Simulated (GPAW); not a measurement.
## Cl/Ni(100): dipole along the normal against field, fitted and tested on a withheld row

System: Cl/Ni(100), 4 Ni and 1 Cl in the cell. Cell as run: a = 2.489, b = 2.489, c = 21.653 Å, angles 90.0, 90.0, 90.0°, 5 atoms. From the study “Cl/Ni(100) in an electric field”.

Method: GPAW, PAW setups; slab in vacuum, relaxation; induced dipole against applied field (GPAW 26.7.0). Settings shared by all rows: cutoff 400 eV. One magnetic start was tried; another order may lie lower. The in-plane lattice was kept as typed, which isn't the functional's own and leaves some strain; spin-orbit coupling and temperature are left out.

Results; the value marked ? is withheld:

| field (V/Å) | dipole along the normal (e·Å) |
| --- | --- |
| -0.2 | -0.0580 |
| -0.1 | ? |
| -0.05 | -0.0062 |
| 0 | 0.0110 |
| 0.05 | 0.0282 |
| 0.1 | 0.0457 |
| 0.2 | 0.0802 |
| 0.3 | 0.1149 |

**Question.** What dipole along the normal should the row at field = -0.1 V/Å hold? Fit a suitable law to the other rows.

**Law.** In a weak field the induced dipole is proportional to the field, so the points should lie on a straight line whose intercept is the permanent dipole. In symbols, p = c0 + c1 F, with dipole along the normal in e·Å.

**Fit.** Least squares on 7 rows: the means are 0.0571429 for F and 0.0308286 for the value; the sums about the means are Sxx = 0.162143 and Sxy = 0.0560686. So c1 = Sxy/Sxx = 0.345797 and c0 = 0.0308286 − c1 × 0.0571429 = 0.011069.

| field (V/Å) | computed | fit | computed − fit |
| --- | --- | --- | --- |
| -0.2 | -0.0580 | -0.05809 | 0.00009 |
| -0.05 | -0.0062 | -0.00622 | 0.00002 |
| 0 | 0.0110 | 0.01107 | -0.00007 |
| 0.05 | 0.0282 | 0.02836 | -0.00016 |
| 0.1 | 0.0457 | 0.04565 | 0.00005 |
| 0.2 | 0.0802 | 0.08023 | -0.00003 |
| 0.3 | 0.1149 | 0.11481 | 0.00009 |

The slope, 0.346 e Å²/V, is the response of the cell; times 14.40 eV Å it is a polarisability volume α of 4.98 Å³. Over the cell's area of 6.195 Å², 4πα/A = 10.1 Å, which in a slab model is d (1 − 1/ε).

**Prediction.** At field = -0.1 V/Å the law predicts -0.02351 e·Å. The computed value is -0.0235 e·Å, within one unit of its last digit of the prediction. The row lies between fitted rows, so this is an interpolation. The miss is of the size of the rounding of the printed values.

Measured cost of this study's runs, whether or not they are used above (GPAW, whole script, PBE, spin-polarised, Ni4Cl, 5 atoms, k-mesh 13×13, cutoff 400 eV): 8 runs, 7.1 to 55 min each, on 1 thread of Arm Neoverse V1, shared host.

[Hosts, paths, dates, database ids (printed as entryN), source tags and the programs' standing remarks are cut or masked in the printed files.]
